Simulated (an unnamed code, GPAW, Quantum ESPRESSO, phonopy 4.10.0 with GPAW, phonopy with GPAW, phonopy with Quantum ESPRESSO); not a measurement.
# TiTe2 (P-6m2): what a setting does to phonons from forces, part 2 of 2

Which setting is enough for the force constants of TiTe2 (P-6m2)?

Quantum ESPRESSO 7.5; DFT LDA, scalar-relativistic, plane waves, JTH PAW pseudopotentials (first level; the others are named where they enter).

So far, highest optical zone-centre mode (no LO-TO term) (cm⁻¹): step 5 (from forces to phonons, Quantum ESPRESSO LDA (own cell)) 252; step 7 (force constants by phonopy, smearing 0.1 eV, LDA, phonopy 4.10.0 with GPAW) 248; step 10 (force constants by phonopy, smearing 0.02 eV, LDA, phonopy 4.10.0 with GPAW) 260; step 13 (force constants by phonopy, smearing 0.05 eV, LDA, phonopy 4.10.0 with GPAW) 255; step 16 (force constants by phonopy, smearing 0.2 eV, LDA, phonopy 4.10.0 with GPAW) 243.

### 17. The two compared: Quantum ESPRESSO LDA JTH PAW 40 (own cell) and GPAW LDA 500, width 0.2 eV

Worked out from the results:

* root-mean-square difference: 19.81 cm⁻¹
* largest difference: 41.31 cm⁻¹

Mode numbers are those of the first run; the acoustic modes at Γ are left out. Frequencies side by side, by row:

| q (reciprocal lattice) | mode | Quantum ESPRESSO LDA JTH PAW 40 (own cell) (cm⁻¹) | GPAW LDA 500, width 0.2 eV (cm⁻¹) |
| --- | --- | --- | --- |
| 0 0 0 | 4 | 65.92 | 68.17 |
| 0 0 0 | 5 | 65.92 | 68.17 |
| 0 0 0 | 6 | 126.2 | 139.7 |
| 0 0 0 | 7 | 126.2 | 167.5 |
| 0 0 0 | 8 | 148.3 | 167.5 |
| 0 0 0 | 9 | 252.3 | 243 |

The largest difference on the solved modes is 41.3 cm⁻¹, 16 % of the first level's highest frequency, between 126 and 168 cm⁻¹ as paired by rank.

### 18. Displaced cells, smearing 0.4 eV

The input, forces.py:

```python
import os
import numpy as np
from ase.io import read, write
from gpaw import GPAW, PW, FermiDirac
from glob import glob
from ase.parallel import parprint, world

def calculator(label):
    return GPAW(mode=PW(500), xc='LDA', kpts={'size': (9, 9, 1), 'gamma': True}, occupations=FermiDirac(0.4),
                convergence={'forces': 1e-4, 'density': 1e-7}, maxiter=200, txt=label + '.txt')

forces = []
for name in sorted(glob('POSCAR-*')):
    atoms = read(name, format='vasp')
    atoms.calc = calculator(name.replace('POSCAR', 'disp'))
    forces.append(atoms.get_forces())
    parprint(name, 'energy', round(atoms.get_potential_energy(), 6), 'eV  largest force', round(float(abs(forces[-1]).max()), 5), 'eV/A', flush=True)
if world.rank == 0:
    np.save('forces.npy', np.array(forces))
```

The input, POSCAR:

```
Ti Te
 1.0000000000000000
     3.6114280046543512    0.0000000000000000    0.0000000000000000
    -1.8057140023271756    3.1275883959692141    0.0000000000000000
     0.0000000000000000    0.0000000000000000   20.0000000000000000
 Ti  Te 
   1   2
Direct
  0.3333333333333334  0.6666666666666666  0.5000000000000000
  0.6666666666666666  0.3333333333333334  0.5893389999999999
  0.6666666666666666  0.3333333333333334  0.4106610000000000
```

The input, displace.py:

```python
import phonopy
from phonopy.interface.calculator import read_crystal_structure, write_supercells_with_displacements

cell, info = read_crystal_structure('POSCAR', interface_mode='vasp')
ph = phonopy.Phonopy(cell, supercell_matrix=[1, 1, 1], primitive_matrix='P')
ph.generate_displacements(distance=0.02, is_diagonal=False)
write_supercells_with_displacements('vasp', ph.supercell, ph.supercells_with_displacements)
ph.save('phonopy_disp.yaml')
print(len(ph.supercells_with_displacements), 'displaced supercells of', len(ph.supercell), 'atoms')
```

Command:

```console
$ python displace.py
$ mpirun -n 4 gpaw python forces.py
```

The largest force components lie between 0.094 and 0.24 eV/Å.

### 19. From forces to phonons, smearing 0.4 eV

The input, phonons.py:

```python
import numpy as np
import phonopy

ph = phonopy.load('phonopy_disp.yaml', produce_fc=False, is_nac=False)
f = np.load('forces.npy')
ph.forces = f - f.mean(axis=1, keepdims=True)
ph.produce_force_constants()
ph.symmetrize_force_constants()
ph.run_qpoints([[0, 0, 0]])
print('THz', np.round(ph.qpoints.frequencies[0], 3))
ph.set_irreps([0, 0, 0], degeneracy_tolerance=0.05)
ph.show_irreps()
```

Command:

```console
$ python phonons.py
```

The highest optical mode goes from 252.3 cm⁻¹ in the first run to 255.1 cm⁻¹ in the same cell.

### 20. The two compared: Quantum ESPRESSO LDA JTH PAW 40 (own cell) and GPAW LDA 500, width 0.4 eV

Numbers from this step:

```yaml
root_mean_square_difference: 37.32 cm⁻¹
largest_difference: 73.84 cm⁻¹
```

Mode numbers are those of the first run; the acoustic modes at Γ are left out. Frequencies side by side, by row:

| q (reciprocal lattice) | mode | Quantum ESPRESSO LDA JTH PAW 40 (own cell) (cm⁻¹) | GPAW LDA 500, width 0.4 eV (cm⁻¹) |
| --- | --- | --- | --- |
| 0 0 0 | 4 | 65.92 | 75.7 |
| 0 0 0 | 5 | 65.92 | 75.7 |
| 0 0 0 | 6 | 126.2 | 131.2 |
| 0 0 0 | 7 | 126.2 | 200.1 |
| 0 0 0 | 8 | 148.3 | 200.1 |
| 0 0 0 | 9 | 252.3 | 255.1 |

The largest difference on the solved modes is 73.8 cm⁻¹, 29 % of the first level's highest frequency, between 126 and 200 cm⁻¹ as paired by rank.

### 21. The ladder

Results are set side by side.

Optical modes at the zone centre, no LO-TO term. Levels:

| level | volume (Å³/atom) | highest (cm⁻¹) | median (cm⁻¹) | lowest optical (cm⁻¹) | imaginary modes |
| --- | --- | --- | --- | --- | --- |
| Quantum ESPRESSO LDA JTH PAW 40 (own cell) | 75.3 | 252.3 | 126.2 | 65.9 | 0 |
| GPAW LDA 500, width 0.1 eV | 75.3 | 248.5 | 122.8 | 64.7 | 0 |
| GPAW LDA 500, width 0.02 eV | 75.3 | 260.1 | 97.3 | 61.5 | 0 |
| GPAW LDA 500, width 0.05 eV | 75.3 | 255.1 | 73.3 | 63.1 | 0 |
| GPAW LDA 500, width 0.2 eV | 75.3 | 243 | 153.6 | 68.2 | 0 |
| GPAW LDA 500, width 0.4 eV | 75.3 | 255.1 | 165.6 | 75.7 | 0 |

The highest mode spans 243.0 to 260.1 cm⁻¹ over the rows.

### 22. Outcome

```json
{"space group after relaxation": "P-6m2", "highest and lowest optical mode, Quantum ESPRESSO LDA JTH PAW 40 (own cell)": "252 and 66 cm⁻¹", "highest and lowest optical mode, GPAW LDA 500, width 0.1 eV": "248 and 65 cm⁻¹", "highest and lowest optical mode, GPAW LDA 500, width 0.02 eV": "260 and 62 cm⁻¹", "highest and lowest optical mode, GPAW LDA 500, width 0.05 eV": "255 and 63 cm⁻¹", "highest and lowest optical mode, GPAW LDA 500, width 0.2 eV": "243 and 68 cm⁻¹", "highest and lowest optical mode, GPAW LDA 500, width 0.4 eV": "255 and 76 cm⁻¹", "highest optical zone-centre mode (no LO-TO term) (first level)": "252.3 cm⁻¹"}
```

What this shows: No other member holds the modes within 3 cm⁻¹ of width 0.1 eV; the nearest moves one by 25.4 cm⁻¹, so the series doesn't show convergence. Against the plane-wave reference width 0.1 eV misses by 1.1 % of its highest frequency (root mean square), an offset that the series doesn't resolve (program, basis, potentials). With Quantum ESPRESSO LDA the optical modes of TiTe2 at the zone centre run from 66 to 252 cm⁻¹, so it is stable at Γ. No row of the table has an imaginary mode at the zone centre; other wavevectors were not solved. All members share one cell. These are harmonic frequencies at zero temperature: anharmonic shifts and linewidths and thermal expansion are left out. Spin-orbit coupling is left out, which can matter for the heavy elements here. The sheet is repeated along c with vacuum between and no cut of the Coulomb interaction. The unnamed code's run uses PAW files made for PBE under another functional. The sheet was typed on a prototype.

[Host names and launcher messages were left out of these logs when they were recorded.]

[Logs are printed without paths, hosts, clocks, repeated set-up lines and the standing remarks that a program may print on its own settings, such as how far it seeks lower states.]

[Hosts, paths, dates, database ids (printed as entryN), source tags and the programs' standing remarks are cut or masked in the printed files.]
